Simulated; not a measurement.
In doubt: masses and optical values from hybrid runs of this build are listed as unsure, which bears on the screening that GW takes from such a start.

Rows from a G0W0 calculation on CdHgTe2 (zincblende [001] superlattice) (P-4m2) (G0W0 on HSE06, plane waves, PAW; 4×4×2 mesh, 398 empty bands, screening to 76 eV), in eV. Spin-orbit coupling is left out.

The structure was built from a prototype and need not be the compound's stable phase.

```csv
row,k,band,start,Σx,Σc at the solution,Vxc
A,Γ,v1,8.006,-18.154,1.303,-16.931
B,Γ,v2,8.003,-18.385,1.456,-16.998
C,Γ,c2,10.840,-9.597,-3.421,-13.150
D,Γ,c1,8.852,-10.605,-3.237,-14.016
```

Question: Give the quasiparticle energies and the shift of each level.

The quasiparticle equation reads E = start + Σx + Σc(E) − Vxc.

| row | E (eV) | shift (eV) |
| --- | --- | --- |
| A | 8.085 | +0.079 |
| B | 8.072 | +0.069 |
| C | 10.971 | +0.131 |
| D | 9.027 | +0.175 |

The gap over the computed points goes from 0.85 eV to 0.94 eV.

Limits: not at the basis limit; no spin-orbit coupling; coarse k mesh.

Measured cost: 2.7 min on 1 × NVIDIA H100 80GB HBM3 (shared by up to 6 runs) with 3 threads of AMD EPYC 7R13 (Zen 3), shared host (G0W0, HSE06, CdHgTe2, 8 atoms, k-mesh 4×4×2, cutoff 420 eV, 398 empty bands, screening cutoff 76 eV, contour deformation).

[Paths, hosts, dates, memory and timing lines, banners, echoed tables and standing remarks are left out of the program output.]

[Logs are printed without paths, hosts, clocks, repeated set-up lines and the standing remarks that a program may print on its own settings, such as how far it seeks lower states.]

[Runs of the session that timed out or met a known fault of the program may be left out.]

[Cells called generated may have been cut or substituted from an entry of the Crystallography Open Database or the Materials Project.]

[Hosts, paths, dates, database ids (printed as entryN), source tags and the programs' standing remarks are cut or masked in the printed files.]
